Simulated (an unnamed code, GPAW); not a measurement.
**naphthalene-2,7-dithiol between two Cu chains: relaxation, then transmission at several levels**

Aim: the conductance of naphthalene-2,7-dithiol between two Cu chains after relaxation, and whether geometry, basis or functional moves it most.

Calculated with GPAW 26.7.0 and the unnamed code; unnamed-code plane waves; relaxation of the junction with the lead ends held, in the first sound run; inputs show where later runs differ.

## 1. The structure

The cell holds 30 atoms: 12 Cu, 2 S, 6 H and 10 C. Its edges and angles: a = 18.086 Å, b = 9.554 Å, c = 33.169 Å, α = 90.0°, β = 90.0°, γ = 90.0°. Regions: left lead, 6 atoms (6 Cu); channel, 18 atoms (2 S, 6 H and 10 C); right lead, 6 atoms (6 Cu). Vacuum lies along a and b. The structure is stacked along c, and the current runs across the ab planes.

## 2. Relaxation

Transmission follows bond lengths closely, so the atoms between the held lead ends are relaxed first, from a slightly shaken start that lets symmetry break.

File input.yaml:

```yaml
crystal:
  lattice:
    - [18.0864763151, 0.0, 0.0]
    - [0.0, 9.5535681344, 0.0]
    - [0.0, 0.0, 33.1692358215]
  atoms:
    - { symbol: Cu, position: [0.5, 0.5, 0.0346706812] }
    - { symbol: Cu, position: [0.5, 0.5, 0.1040120435] }
    - { symbol: Cu, position: [0.5, 0.5, 0.1733534059] }
    - { symbol: Cu, position: [0.5, 0.5, 0.2426947682] }
    - { symbol: Cu, position: [0.5026118539, 0.5023340496, 0.3111589122] }
    - { symbol: Cu, position: [0.4996483487, 0.4990996141, 0.3835141888] }
    - { symbol: S, position: [0.5944833869, 0.3450432155, 0.3798696118] }
    - { symbol: H, position: [0.7540372938, 0.3404137852, 0.3988299714] }
    - { symbol: C, position: [0.6452827775, 0.3419776101, 0.4270474038] }
    - { symbol: C, position: [0.7221469631, 0.3448592736, 0.4282800674] }
    - { symbol: H, position: [0.8201611485, 0.3400078666, 0.4628420264] }
    - { symbol: H, position: [0.5431060001, 0.3411548077, 0.4624090137] }
    - { symbol: C, position: [0.6046369902, 0.3362466548, 0.4628241934] }
    - { symbol: C, position: [0.761012381, 0.3393766024, 0.4623036408] }
    - { symbol: C, position: [0.7212454585, 0.3408247305, 0.498951847] }
    - { symbol: C, position: [0.6431409057, 0.3379505239, 0.4998859388] }
    - { symbol: C, position: [0.763060481, 0.3415555241, 0.5386748853] }
    - { symbol: C, position: [0.6048523553, 0.3376371009, 0.5367158622] }
    - { symbol: H, position: [0.5459966337, 0.3413621557, 0.5374665254] }
    - { symbol: H, position: [0.8197835511, 0.3433779489, 0.5374485915] }
    - { symbol: C, position: [0.7227284358, 0.3423976462, 0.5735822811] }
    - { symbol: C, position: [0.6448349934, 0.3393646957, 0.5740309592] }
    - { symbol: H, position: [0.7533061155, 0.3389111759, 0.6038251668] }
    - { symbol: S, position: [0.5963220953, 0.3366915186, 0.6188207016] }
    - { symbol: Cu, position: [0.4985911118, 0.4931207618, 0.6189891474] }
    - { symbol: Cu, position: [0.4982355294, 0.5012170839, 0.6867200671] }
    - { symbol: Cu, position: [0.5, 0.5, 0.7573052318] }
    - { symbol: Cu, position: [0.5, 0.5, 0.8266465941] }
    - { symbol: Cu, position: [0.5, 0.5, 0.8959879565] }
    - { symbol: Cu, position: [0.5, 0.5, 0.9653293188] }
kpoints:
  mp_grid: { grid: [1, 1, 3] }
hamiltonian:
  xc: pbe
scf:
  occupations: { method: fermi_dirac, width: 0.1 }
relax:
  f_tol: 0.03
  max_steps: 80
  constraints: [{ sites: [0, 1, 2, 3, 26, 27, 28, 29] }]
```

Run with:

```
> dft run input.yaml --threads 4 --pin off --max-ram 8192MiB --backend cpu --events-out ev --progress --plain --runs-dir out
```

Numbers of over 12 decimals in the logs are rounded to 6 here.

Log:

```text
Engine: dft, aarch64-unknown-linux-gnu
Pseudopotentials: kind: paw
Pseudopotential: Cu, paw, valence charge 19, recommended cutoff 420 eV (normal), Cu.paw
Pseudopotential: S, paw, valence charge 6, recommended cutoff 420 eV (normal), S.paw
Pseudopotential: H, paw, valence charge 1, recommended cutoff 420 eV (normal), H.paw
Pseudopotential: C, paw, valence charge 4, recommended cutoff 420 eV (normal), C.paw
Functional definition: PBE
  parameter kappa = 0.804
  parameter beta = 0.066725
  exchange = pbe_x(kappa = kappa, mu = beta*pi^2/3)
  correlation = pbe_c(beta = beta)
Crystal: 30 atoms, lattice volume = 5731.325 Å³
Basis set: ecut = 420 eV, 111837 PW (Γ), exchange–correlation on 250×128×450 points (8 copies of the dense FFT grid, shifted against one another)
Bands: 173, of which v1, the nominal top of the filled ones, is band 143 counted from 1 (142 counted from 0)
Symmetry: 1 space group operations
Space group: P1 (ITA 1), of the structure as read, at distance tolerance 1.8e-4 Å
k-points: 2 of 3 (time reversal used)
Non-local potential: Cu, projectors of the file, l = 0: 3, l = 1: 2, l = 2: 3, l = 3: 1
Non-local potential: S, projectors of the file, l = 0: 2, l = 1: 2, l = 2: 2
Non-local potential: H, projectors of the file, l = 0: 2, l = 1: 1
Non-local potential: C, projectors of the file, l = 0: 2, l = 1: 2, l = 2: 1
PAW form: soft (Blöchl's): semilocal exchange-correlation on the pseudo side does not see the compensation charge
PAW one-centre angular grid: Cu, 590 points (default); XC on 64 Gauss nodes
PAW one-centre angular grid: S, 110 points (default); XC on 64 Gauss nodes
PAW one-centre angular grid: H, 110 points (default); XC on 64 Gauss nodes
PAW one-centre angular grid: C, 110 points (default); XC on 64 Gauss nodes
Initial density: superposition of atomic densities (neutral atoms: chi_scale 0, normalization atom), corrected by the library's trained network
Initial wavefunctions: pseudopotential atomic-orbital guess
Functional: x = pbe(κ = 0.804, μ = 0.219515), c = pbe(β = 0.066725)
SCF iter   1: F=—  HF=-83885.983948 eV  |F-HF|=—  |Δ(HF+E_count)|=         —  Δρ=2.03e-3  dr2=5.04e-1  ethr=1.77e-3  ⟨swp⟩=10.0  Hψ=1694  notcnv=0  defer=22
preconditioner: auto → LDOS  [insulator: Δε(μ)=0.295 eV  Ē_g=6.518 eV  σ=0.100 eV  W_gap=0.54  n_scr=436 (ndim 8)  ℏωp=6.8 eV  f_vac=0.857  D(μ)=12.47/eV (n_scr^D=16)  ε∞_Penn≈2.1  β→1.0]
SCF iter   2: F=—  HF=-83885.956972 eV  |F-HF|=—  |Δ(HF+E_count)|=   2.70e-2  Δρ=1.14e-3  dr2=9.37e-2  ethr=1.76e-4  ⟨swp⟩=2.0  Hψ=606  notcnv=0  defer=34
SCF iter   3: F=—  HF=-83885.983252 eV  |F-HF|=—  |Δ(HF+E_count)|=   2.63e-2  Δρ=1.04e-3  dr2=6.50e-2  ethr=3.28e-5  ⟨swp⟩=2.0  Hψ=528  notcnv=0  defer=34
SCF iter   4: F=—  HF=-83885.978058 eV  |F-HF|=—  |Δ(HF+E_count)|=   5.19e-3  Δρ=3.17e-4  dr2=1.02e-2  ethr=2.27e-5  ⟨swp⟩=2.0  Hψ=453  notcnv=0  defer=34
SCF iter   5: F=—  HF=-83885.976095 eV  |F-HF|=—  |Δ(HF+E_count)|=   1.96e-3  Δρ=1.38e-4  dr2=1.51e-3  ethr=3.56e-6  ⟨swp⟩=2.0  Hψ=467  notcnv=0  defer=34
SCF iter   6: F=—  HF=-83885.976594 eV  |F-HF|=—  |Δ(HF+E_count)|=   4.99e-4  Δρ=7.48e-5  dr2=3.15e-4  ethr=5.27e-7  ⟨swp⟩=2.0  Hψ=486  notcnv=0  defer=34
SCF iter   7: F=—  HF=-83885.976916 eV  |F-HF|=—  |Δ(HF+E_count)|=   3.22e-4  Δρ=4.32e-5  dr2=9.05e-5  ethr=1.10e-7  ⟨swp⟩=2.0  Hψ=490  notcnv=0  defer=34
SCF iter   8: F=-83885.977027 eV  HF=-83885.976967 eV  |F-HF|=5.95e-5  |Δ(HF+E_count)|=   5.17e-5  Δρ=1.78e-5  dr2=1.88e-5  ethr=7.87e-9  ⟨swp⟩=3.0  Hψ=1163  notcnv=0
SCF 1 converged in 8 iterations: F = -83885.977027 eV  dr2 = 1.88e-5
  greatest PAW one-centre occupation: 1.000 electrons in one spin orbital (limit 2), on the Cu atom at site 5 (counted from 0), in its partial waves of l = 0
relax step   1: F+E_penalty+E_count = -83885.97702690 eV  Δ(F+E_penalty+E_count) = +0.000e0 eV  max|allowed force component| = 4.346e0 eV/Å  Δτ_max = 0.0000 Å  (8 SCF iters, dr2 threshold 2.25e-5 eV, accepted)
Initial density: handed on by an earlier stage of this run
Initial wavefunctions: those handed on with the density
iter 1 solved again at ethr=5.50e-4 eV; its pass at ethr=3.10e-3 eV (dr2=1.57e0 eV) is discarded
SCF iter   1: F=—  HF=-83887.057833 eV  |F-HF|=—  |Δ(HF+E_count)|=         —  Δρ=6.33e-3  dr2=1.57e0  ethr=5.50e-4  ⟨swp⟩=1.0  Hψ=1393  notcnv=0  defer=31
preconditioner: auto → LDOS  [insulator: Δε(μ)=0.324 eV  Ē_g=6.509 eV  σ=0.100 eV  W_gap=0.59  n_scr=436 (ndim 8)  ℏωp=6.8 eV  f_vac=0.861  D(μ)=11.03/eV (n_scr^D=16)  ε∞_Penn≈2.1  β→1.0]
SCF iter   2: F=—  HF=-83886.921940 eV  |F-HF|=—  |Δ(HF+E_count)|=   1.36e-1  Δρ=2.78e-3  dr2=6.49e-1  ethr=5.50e-4  ⟨swp⟩=3.0  Hψ=732  notcnv=0  defer=31
SCF iter   3: F=—  HF=-83886.810169 eV  |F-HF|=—  |Δ(HF+E_count)|=   1.12e-1  Δρ=2.12e-3  dr2=2.44e-1  ethr=2.27e-4  ⟨swp⟩=3.0  Hψ=810  notcnv=0  defer=33
SCF iter   4: F=—  HF=-83886.771476 eV  |F-HF|=—  |Δ(HF+E_count)|=   3.87e-2  Δρ=4.19e-4  dr2=1.49e-2  ethr=8.53e-5  ⟨swp⟩=2.0  Hψ=497  notcnv=0  defer=33
SCF iter   5: F=—  HF=-83886.771621 eV  |F-HF|=—  |Δ(HF+E_count)|=   1.45e-4  Δρ=2.94e-4  dr2=3.85e-3  ethr=5.21e-6  ⟨swp⟩=2.0  Hψ=534  notcnv=0  defer=33
SCF iter   6: F=—  HF=-83886.772515 eV  |F-HF|=—  |Δ(HF+E_count)|=   8.94e-4  Δρ=9.67e-5  dr2=6.13e-4  ethr=1.35e-6  ⟨swp⟩=2.0  Hψ=473  notcnv=0  defer=33
SCF iter   7: F=—  HF=-83886.773902 eV  |F-HF|=—  |Δ(HF+E_count)|=   1.39e-3  Δρ=4.36e-5  dr2=1.21e-4  ethr=2.14e-7  ⟨swp⟩=2.0  Hψ=495  notcnv=0  defer=33
SCF iter   8: F=—  HF=-83886.774128 eV  |F-HF|=—  |Δ(HF+E_count)|=   2.26e-4  Δρ=3.19e-5  dr2=5.77e-5  ethr=4.24e-8  ⟨swp⟩=2.0  Hψ=437  notcnv=0  defer=33
SCF iter   9: F=-83886.774227 eV  HF=-83886.774158 eV  |F-HF|=6.83e-5  |Δ(HF+E_count)|=   3.04e-5  Δρ=1.43e-5  dr2=1.26e-5  ethr=2.02e-8  ⟨swp⟩=4.0  Hψ=884  notcnv=0
SCF 2 converged in 9 iterations: F = -83886.774227 eV  dr2 = 1.26e-5
relax step   2: F+E_penalty+E_count = -83886.77422655 eV  Δ(F+E_penalty+E_count) = -7.972e-1 eV  max|allowed force component| = 1.529e0 eV/Å  Δτ_max = 0.1654 Å  (9 SCF iters, dr2 threshold 1.00e-4 eV, accepted)
SCF iter   1: F=—  HF=-83887.203627 eV  |F-HF|=—  |Δ(HF+E_count)|=         —  Δρ=4.37e-3  dr2=8.79e-1  ethr=2.71e-3  ⟨swp⟩=4.0  Hψ=762  notcnv=0  defer=33
preconditioner: auto → LDOS  [insulator: Δε(μ)=0.311 eV  Ē_g=6.552 eV  σ=0.100 eV  W_gap=0.58  n_scr=436 (ndim 8)  ℏωp=6.8 eV  f_vac=0.861  D(μ)=11.15/eV (n_scr^D=16)  ε∞_Penn≈2.1  β→1.0]
SCF iter   2: F=—  HF=-83887.100884 eV  |F-HF|=—  |Δ(HF+E_count)|=   1.03e-1  Δρ=2.50e-3  dr2=3.49e-1  ethr=3.07e-4  ⟨swp⟩=3.5  Hψ=692  notcnv=0  defer=30
[...]
relax step  40: F+E_penalty+E_count = -83888.94832010 eV  Δ(F+E_penalty+E_count) = -1.512e-3 eV  max|allowed force component| = 8.486e-2 eV/Å  Δτ_max = 0.0796 Å  (7 SCF iters, dr2 threshold 7.64e-6 eV, accepted)
relax step  41: F+E_penalty+E_count = -83888.94976341 eV  Δ(F+E_penalty+E_count) = -1.443e-3 eV  max|allowed force component| = 7.022e-2 eV/Å  Δτ_max = 0.0982 Å  (7 SCF iters, dr2 threshold 4.95e-6 eV, accepted)
relax step  42: F+E_penalty+E_count = -83888.95064112 eV  Δ(F+E_penalty+E_count) = -8.777e-4 eV  max|allowed force component| = 6.210e-2 eV/Å  Δτ_max = 0.0695 Å  (7 SCF iters, dr2 threshold 3.38e-6 eV, accepted)
relax step  43: F+E_penalty+E_count = -83888.95122371 eV  Δ(F+E_penalty+E_count) = -5.826e-4 eV  max|allowed force component| = 4.563e-2 eV/Å  Δτ_max = 0.0572 Å  (7 SCF iters, dr2 threshold 2.64e-6 eV, accepted)
relax step  44: F+E_penalty+E_count = -83888.95157232 eV  Δ(F+E_penalty+E_count) = -3.486e-4 eV  max|allowed force component| = 1.936e-2 eV/Å  Δτ_max = 0.0480 Å  (8 SCF iters, dr2 threshold 1.12e-6 eV, accepted)
relax step  45: F+E_penalty+E_count = -83888.95157265 eV  Δ(F+E_penalty+E_count) = -3.252e-7 eV  max|allowed force component| = 1.939e-2 eV/Å  Δτ_max = 0.0000 Å  (4 SCF iters, accepted)
SCF iter   1: F=—  HF=-83888.961678 eV  |F-HF|=—  |Δ(HF+E_count)|=         —  Δρ=9.17e-4  dr2=3.14e-2  ethr=1.07e-4  ⟨swp⟩=4.0  Hψ=731  notcnv=0  defer=34
preconditioner: auto → LDOS  [insulator: Δε(μ)=0.280 eV  Ē_g=6.638 eV  σ=0.100 eV  W_gap=0.55  n_scr=436 (ndim 8)  ℏωp=6.8 eV  f_vac=0.864  D(μ)=10.83/eV (n_scr^D=16)  ε∞_Penn≈2.0  β→1.0]
SCF iter   2: F=—  HF=-83888.958343 eV  |F-HF|=—  |Δ(HF+E_count)|=   3.34e-3  Δρ=4.29e-4  dr2=1.97e-2  ethr=1.10e-5  ⟨swp⟩=3.0  Hψ=806  notcnv=0  defer=34
SCF iter   3: F=—  HF=-83888.952150 eV  |F-HF|=—  |Δ(HF+E_count)|=   6.19e-3  Δρ=1.07e-4  dr2=6.30e-4  ethr=6.88e-6  ⟨swp⟩=2.5  Hψ=505  notcnv=0  defer=34
SCF iter   4: F=—  HF=-83888.952012 eV  |F-HF|=—  |Δ(HF+E_count)|=   1.38e-4  Δρ=9.13e-5  dr2=2.91e-4  ethr=2.20e-7  ⟨swp⟩=2.5  Hψ=601  notcnv=0  defer=34
SCF iter   5: F=—  HF=-83888.952014 eV  |F-HF|=—  |Δ(HF+E_count)|=   1.89e-6  Δρ=1.59e-5  dr2=1.51e-5  ethr=1.02e-7  ⟨swp⟩=2.0  Hψ=590  notcnv=0  defer=34
SCF iter   6: F=—  HF=-83888.951641 eV  |F-HF|=—  |Δ(HF+E_count)|=   3.73e-4  Δρ=8.26e-6  dr2=2.87e-6  ethr=5.28e-9  ⟨swp⟩=2.5  Hψ=561  notcnv=0  defer=34
SCF iter   7: F=—  HF=-83888.951646 eV  |F-HF|=—  |Δ(HF+E_count)|=   5.28e-6  Δρ=4.63e-6  dr2=9.62e-7  ethr=1.00e-9  ⟨swp⟩=2.0  Hψ=582  notcnv=0  defer=34
SCF iter   8: F=—  HF=-83888.951650 eV  |F-HF|=—  |Δ(HF+E_count)|=   3.87e-6  Δρ=2.00e-6  dr2=2.47e-7  ethr=3.36e-10  ⟨swp⟩=2.0  Hψ=402  notcnv=0  defer=34
SCF iter   9: F=—  HF=-83888.951652 eV  |F-HF|=—  |Δ(HF+E_count)|=   2.14e-6  Δρ=1.70e-6  dr2=1.52e-7  ethr=3.50e-11  ⟨swp⟩=4.0  Hψ=1100  notcnv=0
SCF iter  10: F=-83888.951654 eV  HF=-83888.951653 eV  |F-HF|=6.19e-7  |Δ(HF+E_count)|=   7.55e-7  Δρ=6.86e-7  dr2=3.19e-8  ethr=3.50e-11  ⟨swp⟩=4.0  Hψ=896  notcnv=0
SCF 46 converged in 10 iterations: F = -83888.951654 eV  dr2 = 3.19e-8
relax step  46: F+E_penalty+E_count = -83888.95165354 eV  Δ(F+E_penalty+E_count) = -8.089e-5 eV  max|allowed force component| = 8.758e-3 eV/Å  Δτ_max = 0.0321 Å  (10 SCF iters, accepted)
SCF converged after 10 iterations
Free energy (F): -83888.951654 eV
Harris-Foulkes:  -83888.951653 eV  (|F-HF|=6.19e-7)
Internal energy: -83888.552391 eV  (E = F + TS)
E sigma→0 (E₀):  -83888.752022 eV
Entropy (-TS):   -0.399263 eV (-13.309 meV/atom)
Fermi energy:    -4.005869 eV
--- Per-component energies (eV) ---
  E_band       = -9368.749751
  E_kinetic    = 4794.568928
  E_local      = -165336.491722  (includes V_loc(G=0)·N_el)
  E_nonlocal   = 5137.186116
  E_hartree    = 76953.091069
  E_xc         = -1758.490038
  E_vxc        = -2163.283622  (∫ρ·V_xc dr)
  E_paw        = -22260.988514  (= ΣΔE_a)
  E_vpaw       = -5706.894476  (= ΣTr[D̂ρ^β])
  E_aug_tail   = -0.004781  (compensation charges beyond the density's cutoff)
  E_ewald      = 18582.576551
  E_smearing   = -0.399263  (= −TS)
  E_closure    = -0.000000  (closes the sum)
  Σ components = -83888.951654   (vs F -83888.951654, Δ=0.00e0)
--- Forces (eV/Å), atoms counted from 1 ---
  atom   1  Cu     0.00407942    -0.00241034    -0.04702469
  atom   2  Cu     0.00573388    -0.00282848     0.05017437
  atom   3  Cu    -0.01678661    -0.01206364    -0.12863386
  atom   4  Cu     0.01231281     0.00673288     0.44457796
  atom   5  Cu    -0.00097867     0.00390656    -0.00205943
  atom   6  Cu     0.00289246    -0.00108595    -0.00780221
  atom   7  S     -0.00143921    -0.00482730     0.00757176
  atom   8  H     -0.00064767     0.00190949    -0.00011224
  atom   9  C     -0.00024215     0.00691427     0.00062779
  atom  10  C      0.00135066    -0.00330040     0.00145565
  atom  11  H     -0.00124790     0.00295322    -0.00010175
  atom  12  H      0.00028824     0.00158708     0.00002946
  atom  13  C      0.00211635    -0.00699886     0.00153043
  atom  14  C      0.00172141    -0.00401935    -0.00085605
  atom  15  C     -0.00273868     0.00241990     0.00048990
  atom  16  C      0.00145774     0.00289918    -0.00157584
  atom  17  C      0.00025912    -0.00296558     0.00018157
  atom  18  C      0.00173105    -0.00609286     0.00279092
  atom  19  H      0.00051101     0.00053814     0.00037225
  atom  20  H     -0.00075276     0.00265307    -0.00020187
  atom  21  C     -0.00147463     0.00421607     0.00029519
  atom  22  C      0.00023410     0.00875815    -0.00451322
  atom  23  H      0.00019609    -0.00315464    -0.00031467
  atom  24  S     -0.00005989    -0.00182912     0.00130605
  atom  25  Cu     0.00005332    -0.00107758     0.00004143
  atom  26  Cu     0.00055455    -0.00076086    -0.00080892
  atom  27  Cu    -0.04612478     0.07490550    -0.32173692
  atom  28  Cu     0.06013755    -0.11462306    -0.01783325
  atom  29  Cu    -0.01307932     0.02815804     0.00033589
  atom  30  Cu    -0.01001135     0.01963321     0.02180189
  max |Σ_I F_I| component: 1.47e-4 eV/Å
--- Relaxed structure (46 steps of the walk, 46 accepted, 0 SCFs on fresh bases) ---
  F+E_penalty+E_count = -83888.95165354 eV   max|allowed force component| = 8.758e-3 eV/Å
  atoms:
    - { symbol: Cu, position: [0.5, 0.500000, 0.0346706812] }
    - { symbol: Cu, position: [0.5, 0.500000, 0.104012] }
    - { symbol: Cu, position: [0.5, 0.500000, 0.1733534059] }
    - { symbol: Cu, position: [0.5, 0.500000, 0.242695] }
    - { symbol: Cu, position: [0.515214, 0.368400, 0.303772] }
    - { symbol: Cu, position: [0.457010, 0.585979, 0.307099] }
    - { symbol: S, position: [0.450204, 0.432287, 0.357399] }
    - { symbol: H, position: [0.604574, 0.521341, 0.376785] }
    - { symbol: C, position: [0.498369, 0.469093, 0.403628] }
    - { symbol: C, position: [0.573903, 0.509145, 0.404847] }
    - { symbol: H, position: [0.666229, 0.562119, 0.442283] }
    - { symbol: H, position: [0.400830, 0.422390, 0.438285] }
    - { symbol: C, position: [0.458871, 0.453365, 0.439220] }
    - { symbol: C, position: [0.608057, 0.531758, 0.441484] }
    - { symbol: C, position: [0.569520, 0.515973, 0.478413] }
    - { symbol: C, position: [0.493044, 0.475996, 0.477388] }
    - { symbol: C, position: [0.603334, 0.537770, 0.516576] }
    - { symbol: C, position: [0.454252, 0.459535, 0.514221] }
    - { symbol: H, position: [0.396221, 0.428421, 0.513413] }
    - { symbol: H, position: [0.661525, 0.567929, 0.517568] }
    - { symbol: C, position: [0.564402, 0.522221, 0.551939] }
    - { symbol: C, position: [0.488362, 0.482771, 0.551478] }
    - { symbol: H, position: [0.591265, 0.540486, 0.580887] }
    - { symbol: S, position: [0.433437, 0.466296, 0.595061] }
    - { symbol: Cu, position: [0.490035, 0.465580, 0.651487] }
    - { symbol: Cu, position: [0.537628, 0.351596, 0.707095] }
    - { symbol: Cu, position: [0.5, 0.500000, 0.757305] }
    - { symbol: Cu, position: [0.5, 0.500000, 0.826647] }
    - { symbol: Cu, position: [0.5, 0.500000, 0.895988] }
    - { symbol: Cu, position: [0.5, 0.500000, 0.965329] }
```

Elapsed: 39 min, on 4 threads of Arm Neoverse V2, shared host; peak memory 6 GiB.

The steps of the relaxation (22 of 46):

```csv
step,energy less that of the first step (eV),largest force component (eV/Å)
1,0.0000,4.3464
3,-1.0804,0.3876
5,-1.3653,0.2437
7,-1.6044,0.2106
10,-1.8470,0.1964
12,-2.0179,0.3964
14,-2.2005,0.1769
16,-2.3511,0.2492
18,-2.4846,0.1142
20,-2.6100,0.2530
22,-2.7208,0.0853
25,-2.8125,0.1484
27,-2.8589,0.0738
29,-2.9006,0.0629
31,-2.9315,0.0658
33,-2.9495,0.1236
35,-2.9564,0.1367
37,-2.9653,0.1343
40,-2.9713,0.0849
42,-2.9736,0.0621
44,-2.9745,0.0194
46,-2.9746,0.0088
```

The atoms that moved most (Å):

```csv
atom,dx,dy,dz,length
H20,-2.862,2.145,-0.659,3.637
H23,-2.931,1.926,-0.761,3.588
H11,-2.784,2.122,-0.682,3.566
C17,-2.889,1.875,-0.733,3.521
C21,-2.864,1.718,-0.718,3.416
C14,-2.766,1.838,-0.691,3.392
S24,-2.946,1.238,-0.788,3.291
H8,-2.703,1.729,-0.731,3.291
```

Numbers from this step:

| Quantity | Value |
| --- | --- |
| free energy | -83888.9517 eV |
| smearing term TS | 0.3993 eV |
| symmetry operations | 1 |

The relaxation lowered the energy of the cell by 2.97 eV.

[end of part 1 of 4]

[Logs are printed without paths, hosts, clocks, repeated set-up lines and the standing remarks that a program may print on its own settings, such as how far it seeks lower states.]

[Hosts, paths, dates, database ids (printed as entryN), source tags and the programs' standing remarks are cut or masked in the printed files.]
